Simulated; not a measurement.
# Stack of Hf2CS2 MXene under blue phosphorene, shifted by a third of the diagonal in a perpendicular field, part 2 of 4

Aim: how the stack of Hf2CS2 MXene under blue phosphorene, shifted by a third of the diagonal screens a field along its normal, and what the field does to its bands. A positive field points along +c.

Plane-wave DFT, PBE-D4, built-in PAW (the session's first sound run).

So far. Step 2 (Relaxation): The lattice constant a goes from 3.284 to 3.378 Å.

**3. Atoms held, field 0**

A sawtooth potential applies the field, turning back in the middle of the vacuum. With the dipole correction the typed value is the field outside the slab. The induced dipole is small, so the SCF threshold is tight.

The cell differs from the one that the last finished run ended in (c 52.160 → 27.672 Å).

Contents of input.yaml:

```yaml
crystal:
  lattice:
    - [3.3775371245, 0.0, 0.0]
    - [-1.6887685623, 2.9250329521, 0.0]
    - [0.0, 0.0, 27.6720876112]
  atoms:
    - { symbol: S, position: [0.3333333333, 0.6666666667, 0.3252374785] }
    - { symbol: Hf, position: [0.6666666667, 0.3333333333, 0.3820586783] }
    - { symbol: C, position: [0.0, 0.0, 0.4299527989] }
    - { symbol: Hf, position: [0.3333333333, 0.6666666667, 0.476956809] }
    - { symbol: S, position: [0.6666666667, 0.3333333333, 0.5344543581] }
    - { symbol: P, position: [0.0, 0.0, 0.6310079562] }
    - { symbol: P, position: [0.6666666667, 0.3333333333, 0.6747625215] }
kpoints:
  mp_grid: { grid: [18, 18, 1] }
  band_path:
    path: [[0, 0, 0], [0.5, 0, 0], [0.33333333, 0.33333333, 0], [0, 0, 0]]
    npoints: 16
hamiltonian:
  xc: pbe
  dispersion: d4
scf:
  occupations: { method: fermi_dirac, width: 0.02585 }
  convergence: { dr2_threshold: 1.0e-10 }
efield:
  axis: 3
  dipole_correction: true
  ramp_position: 0.97
  ramp_width: 0.06
  amplitude: 0
output:
  dos: { projected: true, e_range: [-6, 5] }
  bader: true
  write_potential: true
  write_density: true
  volumetric_format: npy
  elf: true
```

Run with:

```bash
dft run input.yaml --threads 4 --pin off --max-ram 6144MiB --backend cpu --events-out ev --progress --plain --runs-dir out
```

Numbers of over 12 decimals in the logs are rounded to 6 here.

The log of the run:

```text
[...]
Crystal: 7 atoms, lattice volume = 273.384 Å³
Basis set: ecut = 420 eV, 5385 PW (Γ)
Bands: 47, of which v1, the nominal top of the filled ones, is band 39 counted from 1 (38 counted from 0)
Symmetry: 6 space group operations
[...]
k-points: 37 of 324 (time reversal used)
[...]
SCF iter   1: F=—  HF=-35016.949977 eV  |F-HF|=—  |Δ(HF+E_count)|=         —  Δρ=2.27e-3  dr2=1.44e-1  ethr=1.77e-3  p=0.069 e·Å  D=4.54e-2 V/Å  ΔV_dip=-1.26 eV  dr2_dipole=4.06e-2  V_vac-E_F(+/−)=4.89/6.14 eV  ⟨swp⟩=8.9  Hψ=8440  notcnv=0  defer=6
efield: sawtooth ramp at fractional position 0.9700 (set: `efield.ramp_position`, or a place that a band, a saddle search or an elastic batch's reference lends), width 0.0600; the density the first Hamiltonian is built on has a dipole p = 0.069 e·Å; the dipole correction subtracts the counter field D = 4.54e-2 V/Å, which shifts the + side's vacuum level by -1.26 eV against the − side's; the planar-averaged density in the ramp window peaks in size at 1.3e-5 e/Å³
[...]
SCF iter   2: F=—  HF=-35016.943631 eV  |F-HF|=—  |Δ(HF+E_count)|=   6.35e-3  Δρ=1.40e-3  dr2=1.66e-2  ethr=1.84e-4  p=0.054 e·Å  D=3.55e-2 V/Å  ΔV_dip=-0.98 eV  dr2_dipole=3.81e-3  V_vac-E_F(+/−)=5.11/6.09 eV  ⟨swp⟩=3.6  Hψ=3255  notcnv=0  defer=92
[...]
SCF iter  11: F=-35016.940870 eV  HF=-35016.940870 eV  |F-HF|=1.02e-10  |Δ(HF+E_count)|=  4.37e-11  Δρ=1.29e-7  dr2=9.47e-11  ethr=1.00e-12  p=0.046 e·Å  D=3.05e-2 V/Å  ΔV_dip=-0.84 eV  dr2_dipole=4.97e-13  V_vac-E_F(+/−)=5.22/6.06 eV  ⟨swp⟩=11.8  Hψ=6853  notcnv=0
SCF 1 converged in 11 iterations: F = -35016.940870 eV  dr2 = 9.47e-11
[...]
NSCF: frozen V_eff on 49 k-points
efield: sawtooth ramp at fractional position 0.9700 (kept from the solve that this one continues, or follows in the run), width 0.0600; the density the first Hamiltonian is built on has a dipole p = 0.046 e·Å; the dipole correction subtracts the counter field D = 3.05e-2 V/Å, which shifts the + side's vacuum level by -0.84 eV against the − side's; the planar-averaged density in the ramp window peaks in size at 5.9e-8 e/Å³
[...]
SCF converged after 11 iterations
Free energy (F): -35016.940870 eV
[...]
Internal energy: -35016.935990 eV  (E = F + TS)
E sigma→0 (E₀):  -35016.938430 eV
Entropy (-TS):   -0.004880 eV (-0.697 meV/atom)
Fermi energy:    2.149504 eV
Dipole field:    D = 0.030518 V/Å  (p = 0.046107 e·Å, saw-weighted, corrected)
Work function:   Φ+ = 5.2176 eV   Φ− = 6.0621 eV
Levels:          The Fermi level and band energies are counted from a zero that moves with the ramp; work functions are not
[...]
--- Band table (eV; the first three rows and the last of 37) ---
  k-point 0: bands = [... 35 lower, 0.9179, 2.2259, 2.5681, 2.5681, 3.7617, 3.7617, 3.8915, 4.3410, ... 4 higher]
  k-point 1: bands = [... 35 lower, 1.1061, 2.1516, 2.2771, 2.3839, 3.7296, 3.9393, 4.0942, 4.5093, ... 4 higher]
  k-point 2: bands = [... 35 lower, 1.2164, 1.3985, 2.0368, 2.2123, 3.4773, 4.2128, 4.2700, 4.5367, ... 4 higher]
  k-point 36: bands = [... 35 lower, -0.3193, -0.0994, -0.0762, 0.1323, 3.6430, 5.0119, 5.0137, 5.0700, ... 4 higher]
--- Bader charges: 7 sites ---
  site symbol  charge [e]  shift [e]
     0      S     -0.9794     0.0002
     1     Hf      1.9827     0.0004
     2      C     -2.0263     0.0003
     3     Hf      1.9672     0.0003
     4      S     -1.0110     0.0002
     5      P      0.0681     0.0001
     6      P     -0.0012     0.0001
  estimated error of the sums over rays = 8.0e-4 e
```

It took 38 s on 4 threads of Arm Neoverse V1, shared host; peak memory 0.95 GiB; 2.5 min of CPU time.

This step gave:

```
energy at zero smearing        : -35016.9384 eV
work function, upper face      : 5.218 eV
work function, lower face      : 6.062 eV
dipole along the normal        : 0.04611 e·Å
step between the vacuum levels : -0.8445 eV
```

Running mean over a fixed 2.7 Å (it still follows the layers) of the planar mean; the ramp of the sawtooth is left out. The electron's electrostatic potential energy less the Fermi level by z:

```csv
z (Å),electron's electrostatic potential energy less the Fermi level (eV)
4,6.06
5,6.06
6,6.03
7,5.36
8,1.42
9,-3.48
10,-7.90
11,-8.28
12,-8.58
13,-8.30
14,-7.65
15,-2.65
16,-1.50
17,-4.18
18,-8.48
19,-4.75
20,1.01
21,4.84
22,5.20
23,5.22
24,5.22
```

The density of states has structure finer than the step of the table below, so its rows give means over 0.25 eV, whole bins alone (the curve runs from -6 to 1.99 eV). Peaks (eV: height): -4.430: 8.86, -3.520: 13.2, -2.860: 10.9, -2.720: 15.3, -2.550: 10.6, -2.470: 11.3, -2.000: 9.19.

Density of states against energy, zero at the Fermi level; means over each step:

```csv
energy (eV),density of states (states/eV a cell)
-5.75,0.665
-5.50,1.22
-5.25,1.56
-5.00,4.14
-4.75,3.52
-4.50,3.59
-4.25,4.16
-4.00,3.45
-3.75,4.26
-3.50,6.77
-3.25,4.15
-3.00,3.66
-2.75,9.38
-2.50,7.66
-2.25,5.10
-2.00,6.49
-1.75,5.99
-1.50,5.09
-1.25,4.60
-1.00,3.95
-0.75,2.50
-0.50,1.41
-0.25,1.40
0.00,1.58
0.25,1.00
0.50,0.807
0.75,0.901
1.00,1.54
1.25,2.22
1.50,2.47
1.75,2.55
```

Projected DOS per atom over height of the atomic layer and energy from the Fermi level. Layers: S Hf C Hf S P P from below.

Values in states/eV, 22 rows by 7 columns, each cell a mean:
```
0.12 0.46 0.09 0.49 0.12 0.58 0.59
0.14 0.47 0.11 0.51 0.13 0.43 0.43
0.12 0.34 0.10 0.36 0.12 0.33 0.33
0.12 0.26 0.08 0.28 0.10 0.02 0.02
0.15 0.22 0.10 0.22 0.12 0.02 0.02
0.26 0.23 0.17 0.21 0.24 0.17 0.15
0.21 0.15 0.13 0.16 0.20 0.27 0.24
0.55 0.15 0.33 0.17 0.35 0.41 0.39
1.18 0.31 0.55 0.33 0.70 0.47 0.48
1.42 0.43 0.58 0.46 1.31 0.45 0.50
1.32 0.52 0.50 0.50 1.45 0.75 0.94
1.29 0.74 0.90 0.63 1.21 0.38 0.45
1.58 1.35 1.91 1.26 1.35 0.46 0.41
0.78 0.81 1.32 0.91 1.01 0.44 0.49
1.02 0.46 0.50 0.44 0.96 0.63 0.81
1.01 0.53 0.58 0.46 0.87 0.66 0.82
0.69 0.48 0.55 0.40 0.68 0.49 0.50
0.61 0.51 0.52 0.48 0.77 0.50 0.44
0.29 0.35 0.40 0.42 0.69 0.80 0.66
0.15 0.26 0.34 0.38 0.48 0.76 0.63
0.10 0.18 0.21 0.24 0.20 0.19 0.18
0.02 0.04 0.04 0.05 0.04 0.17 0.17
```
Columns: height of the atomic layer (Å) from 9 to 18.7 (not evenly spaced); rows upwards: energy from the Fermi level (eV) from -5.96 to 1.96.

The electronic bands at the labelled points (eV, zero at the Fermi level):

```csv
point,band 36,band 37,band 38,band 39,band 40,band 41,band 42,band 43
Γ,-1.23,0.08,0.42,0.42,1.61,1.61,1.74,2.19
halfway,-1.48,-1.10,-0.70,-0.50,0.40,1.24,3.04,3.08
M,-1.99,-1.68,-1.34,-0.68,-0.43,0.93,2.69,3.04
halfway,-2.33,-2.19,-1.93,-1.56,0.99,2.23,2.97,3.56
K,-2.47,-2.25,-2.23,-2.02,1.49,2.86,2.86,2.92
halfway,-1.86,-1.61,-1.17,-0.65,1.54,1.70,2.64,3.05
Γ,-1.23,0.08,0.42,0.42,1.61,1.61,1.74,2.19
```

Electrostatic potential energy in the ca plane at fractional y = 0.333, with atoms of Hf and S and P within 0.2 Å of it. With pseudopotentials it is smooth inside the atoms' cores, unlike the true potential.

Values in eV, 5 rows by 16 columns, each cell a mean:
```
  8   8   8   8   8   6  -5 -28  -7   2   0 -18  -5   6   0 -22
  8   8   8   8   8   6 -14 -36 -16   3   0 -30 -17   6  -4 -38
  8   8   8   8   8   6  -6 -29  -7   2   0 -19  -5   6   0 -23
  8   8   8   8   7   2   1  -1   2  -3  -7   3   6   4  -2   1
  8   8   8   8   7   2   1  -1   2  -3  -7   3   6   4  -3   1
```
Columns run along c (16.0 Å, from fractional 0.12 to 0.70 of the cell; values clipped at the 3rd and 97th percentile), rows up along a (3.4 Å). Atoms in or near the plane, at fractional coordinates: Hf at (0.38, 0.67), S at (0.53, 0.67), P at (0.67, 0.67).

ELF in the ca plane at fractional y = 0.333, with atoms of Hf and S and P within 0.2 Å of it. It is the smooth field of the valence electrons, not physical close to the nuclei.

Ten even steps from '0' (0.00) to '9' (0.90), each cell a mean:
```
00000000000000000235642354224421148999731245
00000000000000000012213798622221478769961024
00000000000000000000015989721222577217972013
00000000000000000001114899721222478438971014
00000000000000000124422577413321268889841125
00000000000000001357763222245421136887511356
00000000000000013678886312477422212332103677
00000000000000013688887423577422211221003777
00000000000000012578875211366421114665312567
```
Columns run along c (16.0 Å, from fractional 0.06 to 0.64 of the cell), rows up along a (3.4 Å). Atoms in or near the plane, at fractional coordinates: Hf at (0.38, 0.67), S at (0.53, 0.67).

Valence density in the ca plane at fractional y = 0.333, with atoms of Hf and S and P within 0.2 Å of it. It is the smooth field of the valence electrons, not physical close to the nuclei.

Ten steps, logarithmic in the rise over the least value, from '0' (0 e/Å³) to '9' (28 e/Å³), each cell a mean:
```
00000000000000000001111344211111112222100011
00000000000000000000013687521000123333210001
00000000000000000000014899621000123213210001
00000000000000000000014798621000123323210001
00000000000000000000112566311101112332100001
00000000000000000001111222111111111221100011
00000000000000000011221111111122211110000111
00000000000000000011221111112222211000000111
00000000000000000001111111111111111111000011
```
Columns run along c (16.0 Å, from fractional 0.06 to 0.64 of the cell), rows up along a (3.4 Å). Atoms in or near the plane, at fractional coordinates: Hf at (0.38, 0.67), S at (0.53, 0.67).

The work function of the upper face is 5.22 eV.

**4. Atoms held, field 0.1 V/Å**

input.yaml: that of step 3 with these lines changed.

```diff
@@ -29,6 +29,4 @@
   ramp_width: 0.06
-  amplitude: 0
+  amplitude: 0.1
 output:
-  dos: { projected: true, e_range: [-6, 5] }
-  bader: true
   write_potential: true
@@ -36,2 +34 @@
   volumetric_format: npy
-  elf: true
```

The log of the run:

```text
[...]
Crystal: 7 atoms, lattice volume = 273.384 Å³
Basis set: ecut = 420 eV, 5385 PW (Γ)
Bands: 47, of which v1, the nominal top of the filled ones, is band 39 counted from 1 (38 counted from 0)
Symmetry: 6 space group operations
[...]
k-points: 37 of 324 (time reversal used)
[...]
k-point 0: bands = [... 35 lower, 0.9219, 2.2416, 2.5712, 2.5712, 3.7665, 3.7665, 3.8981, 4.3544, ... 4 higher]
  k-point 1: bands = [... 35 lower, 1.1138, 2.1584, 2.2879, 2.3872, 3.7340, 3.9440, 4.0993, 4.5248, ... 4 higher]
  k-point 2: bands = [... 35 lower, 1.2245, 1.4026, 2.0401, 2.2253, 3.4814, 4.2290, 4.2745, 4.5411, ... 4 higher]
  k-point 36: bands = [... 35 lower, -0.3201, -0.0911, -0.0840, 0.1491, 3.6645, 5.0163, 5.0192, 5.0739, ... 4 higher]
[key lines of the parts left out:]
SCF converged after 15 iterations
Free energy (F): -35016.948692 eV
Fermi energy:    2.156052 eV
Dipole field:    D = 0.073034 V/Å  (p = 0.110340 e·Å, saw-weighted, corrected)
```

The job ended after 27 s (4 threads; peak memory 0.91 GiB; 1.8 min of CPU time).

The dipole is 0.110 e·Å, 0.0642 e·Å from its value without field.

**5. Single point, field -0.1 V/Å**

input.yaml: that of step 4 with these lines changed.

```diff
@@ -29,3 +29,3 @@
   ramp_width: 0.06
-  amplitude: 0.1
+  amplitude: -0.1
 output:
```

The log of the run:

```text
[...]
Crystal: 7 atoms, lattice volume = 273.384 Å³
Basis set: ecut = 420 eV, 5385 PW (Γ)
Bands: 47, of which v1, the nominal top of the filled ones, is band 39 counted from 1 (38 counted from 0)
Symmetry: 6 space group operations
[...]
k-points: 37 of 324 (time reversal used)
[...]
k-point 0: bands = [... 35 lower, 0.9135, 2.2094, 2.5646, 2.5646, 3.7564, 3.7564, 3.8840, 4.3268, ... 4 higher]
  k-point 1: bands = [... 35 lower, 1.0975, 2.1438, 2.2662, 2.3803, 3.7247, 3.9343, 4.0882, 4.4928, ... 4 higher]
  k-point 2: bands = [... 35 lower, 1.2073, 1.3939, 2.0332, 2.1987, 3.4727, 4.1954, 4.2651, 4.5318, ... 4 higher]
  k-point 36: bands = [... 35 lower, -0.3189, -0.1080, -0.0687, 0.1148, 3.6205, 5.0070, 5.0078, 5.0655, ... 4 higher]
[key lines of the parts left out:]
SCF converged after 15 iterations
Free energy (F): -35016.939471 eV
Fermi energy:    2.142541 eV
Dipole field:    D = -0.012004 V/Å  (p = -0.018136 e·Å, saw-weighted, corrected)
```

Wall time 27 s (4 threads); peak memory 0.92 GiB.

The dipole is -0.0181 e·Å, -0.0642 e·Å from its value without field.

**6. Single point, field 0.2 V/Å**

input.yaml: that of step 5 with these lines changed.

```diff
@@ -29,3 +29,3 @@
   ramp_width: 0.06
-  amplitude: -0.1
+  amplitude: 0.2
 output:
```

The log of the run:

```text
[...]
Crystal: 7 atoms, lattice volume = 273.384 Å³
Basis set: ecut = 420 eV, 5385 PW (Γ)
Bands: 47, of which v1, the nominal top of the filled ones, is band 39 counted from 1 (38 counted from 0)
Symmetry: 6 space group operations
[...]
k-points: 37 of 324 (time reversal used)
[...]
k-point 0: bands = [... 35 lower, 0.9256, 2.2566, 2.5738, 2.5738, 3.7709, 3.7709, 3.9038, 4.3671, ... 4 higher]
  k-point 1: bands = [... 35 lower, 1.1208, 2.1643, 2.2986, 2.3900, 3.7380, 3.9482, 4.1036, 4.5395, ... 4 higher]
  k-point 2: bands = [... 35 lower, 1.2318, 1.4064, 2.0429, 2.2378, 3.4850, 4.2439, 4.2785, 4.5450, ... 4 higher]
  k-point 36: bands = [... 35 lower, -0.3200, -0.0922, -0.0833, 0.1653, 3.6849, 5.0202, 5.0243, 5.0775, ... 4 higher]
[key lines of the parts left out:]
SCF converged after 15 iterations
Free energy (F): -35016.962938 eV
Fermi energy:    2.162223 eV
Dipole field:    D = 0.115548 V/Å  (p = 0.174572 e·Å, saw-weighted, corrected)
```

Elapsed: 27 s, on 4 threads; peak memory 0.92 GiB; 1.8 min of CPU time.

The dipole is 0.175 e·Å, 0.128 e·Å from its value without field.

**7. Single point, field -0.2 V/Å**

input.yaml: that of step 6 with these lines changed.

```diff
@@ -29,3 +29,3 @@
   ramp_width: 0.06
-  amplitude: 0.2
+  amplitude: -0.2
 output:
```

The log of the run:

```text
[...]
Crystal: 7 atoms, lattice volume = 273.384 Å³
Basis set: ecut = 420 eV, 5385 PW (Γ)
Bands: 47, of which v1, the nominal top of the filled ones, is band 39 counted from 1 (38 counted from 0)
Symmetry: 6 space group operations
[...]
k-points: 37 of 324 (time reversal used)
[...]
k-point 0: bands = [... 35 lower, 0.9086, 2.1921, 2.5606, 2.5606, 3.7506, 3.7506, 3.8754, 4.3119, ... 4 higher]
  k-point 1: bands = [... 35 lower, 1.0881, 2.1349, 2.2552, 2.3762, 3.7192, 3.9287, 4.0813, 4.4753, ... 4 higher]
  k-point 2: bands = [... 35 lower, 1.1972, 1.3888, 2.0291, 2.1845, 3.4676, 4.1766, 4.2597, 4.5262, ... 4 higher]
  k-point 36: bands = [... 35 lower, -0.3191, -0.1171, -0.0617, 0.0967, 3.5969, 5.0012, 5.0015, 5.0606, ... 4 higher]
[key lines of the parts left out:]
SCF converged after 15 iterations
Free energy (F): -35016.944498 eV
Fermi energy:    2.135067 eV
Dipole field:    D = -0.054542 V/Å  (p = -0.082403 e·Å, saw-weighted, corrected)
```

Wall time 27 s (4 threads); peak memory 0.91 GiB.

The dipole is -0.0824 e·Å, -0.129 e·Å from its value without field.

**8. Atoms held, field 0.35 V/Å**

input.yaml: that of step 7 with these lines changed.

```diff
@@ -29,4 +29,6 @@
   ramp_width: 0.06
-  amplitude: -0.2
+  amplitude: 0.35
 output:
+  dos: { projected: true, e_range: [-6, 5] }
+  bader: true
   write_potential: true
@@ -34 +36,2 @@
   volumetric_format: npy
+  elf: true
```

The log of the run:

```text
[...]
Crystal: 7 atoms, lattice volume = 273.384 Å³
Basis set: ecut = 420 eV, 5385 PW (Γ)
Bands: 47, of which v1, the nominal top of the filled ones, is band 39 counted from 1 (38 counted from 0)
Symmetry: 6 space group operations
[...]
k-points: 37 of 324 (time reversal used)
[...]
k-point 36: bands = [... 35 lower, -0.3047, -0.1051, -0.0722, 0.1884, 3.7137, 5.0250, 5.0310, 5.0819, ... 4 higher]
--- Bader charges: 7 sites ---
  site symbol  charge [e]  shift [e]
     0      S     -0.9960     0.0002
     1     Hf      1.9824     0.0004
     2      C     -2.0279     0.0003
     3     Hf      1.9663     0.0003
     4      S     -1.0099     0.0002
     5      P      0.0645     0.0001
     6      P      0.0206     0.0001
  estimated error of the sums over rays = 8.3e-4 e
[key lines of the parts left out:]
SCF converged after 15 iterations
Free energy (F): -35016.996351 eV
Fermi energy:    2.170780 eV
Dipole field:    D = 0.179335 V/Å  (p = 0.270942 e·Å, saw-weighted, corrected)
```

Wall time 41 s (4 threads); peak memory 0.94 GiB; 2.7 min of CPU time.

The dipole is 0.271 e·Å, 0.225 e·Å from its value without field.

**9. Response, atoms held**

This step: plane-wave DFT, PBE-D4, built-in PAW; response to a field along the normal, atoms held.

The dipoles give the slope, and the difference of two potentials shows where the field is screened.

This step gave:

```
equivalent conductor thickness p/(ε₀AE) : 11.77 Å
distance between the outer atoms        : 9.672 Å
```

The dipole of the cell by applied field:

```csv
applied field (V/Å),dipole of the cell (e·Å)
-0.200,-0.0824
-0.100,-0.0181
0.000,0.0461
0.100,0.110
0.200,0.175
0.350,0.271
```

Local field over the applied field, running mean. From the potentials at -0.1 and 0.1 V/Å; running mean over 2.5 Å. Local field over applied field against z:

```csv
z (Å),local field over applied field
4.5,0.999
5.0,0.998
5.5,0.993
6.0,0.978
6.5,0.938
7.0,0.843
7.5,0.689
8.0,0.509
8.5,0.327
9.0,0.171
9.5,0.0748
10.0,0.0426
10.5,0.0348
11.0,0.0328
11.5,0.0295
12.0,0.0200
12.5,0.00888
13.0,0.00262
13.5,0.00215
14.0,0.00295
14.5,0.00856
15.0,0.0164
15.5,0.0237
16.0,0.0359
16.5,0.0393
17.0,0.0301
17.5,0.0308
18.0,0.0371
18.5,0.0738
19.0,0.182
19.5,0.344
20.0,0.518
20.5,0.696
21.0,0.845
21.5,0.933
22.0,0.973
22.5,0.990
23.0,0.996
23.5,0.999
```

Electrons, planar mean, per unit field. Induced electron density against z:

z (Å), induced electron density (e/Å³ per V/Å) and a bar from the least value:
```
      4.5    0.00000 ##############
      5.0    0.00001 ##############
      5.5    0.00003 ##############
      6.0    0.00009 ###############
      6.5    0.00029 ###############
      7.0    0.00084 ##################
      7.5    0.00213 #######################
      8.0    0.00375 ##############################
      8.5    0.00270 ##########################
      9.0    0.00070 #################
      9.5    0.00060 #################
     10.0   -0.00044 ############
     10.5   -0.00030 #############
     11.0    0.00008 ###############
     11.5    0.00025 ###############
     12.0    0.00046 ################
     12.5   -0.00009 ##############
     13.0   -0.00003 ##############
     13.5   -0.00007 ##############
     14.0   -0.00006 ##############
     14.5    0.00021 ###############
     15.0   -0.00019 #############
     15.5   -0.00038 #############
     16.0    0.00005 ##############
     16.5   -0.00018 #############
     17.0   -0.00013 ##############
     17.5    0.00109 ###################
     18.0   -0.00053 ############
     18.5   -0.00059 ############
     19.0   -0.00042 ############
     19.5   -0.00325 #
     20.0   -0.00338 
     20.5   -0.00189 ######
     21.0   -0.00083 ###########
     21.5   -0.00033 #############
     22.0   -0.00013 ##############
     22.5   -0.00005 ##############
     23.0   -0.00002 ##############
     23.5   -0.00001 ##############
```

By hand: between -0.1 and 0.1 V/Å the dipole changes by 0.1285 e·Å, a slope of 0.6424 e·Å²/V. A perfect conductor of thickness t has p = ε₀AEt, so t = 180.95 × 0.6424 / 9.879 = 11.77 Å (e/ε₀ = 180.95 V·Å, A in Å²).

The induced dipole is that of a conductor 11.77 Å thick.

[end of part 2 of 4]

[Logs are printed without paths, hosts, clocks, repeated set-up lines and the standing remarks that a program may print on its own settings, such as how far it seeks lower states.]

[Hosts, paths, dates, database ids (printed as entryN), source tags and the programs' standing remarks are cut or masked in the printed files.]

[Maps of the electrostatic potential energy from the program leave out the sawtooth potential of an applied field or a dipole correction, so their vacuum need not be flat; planar profiles and work functions include it.]

[The density of states shown here was stored with 400 of the rows of the run's finer table, so its peaks can read low, often by over a quarter, or be missed, and its means over a window can be off by a tenth or more.]
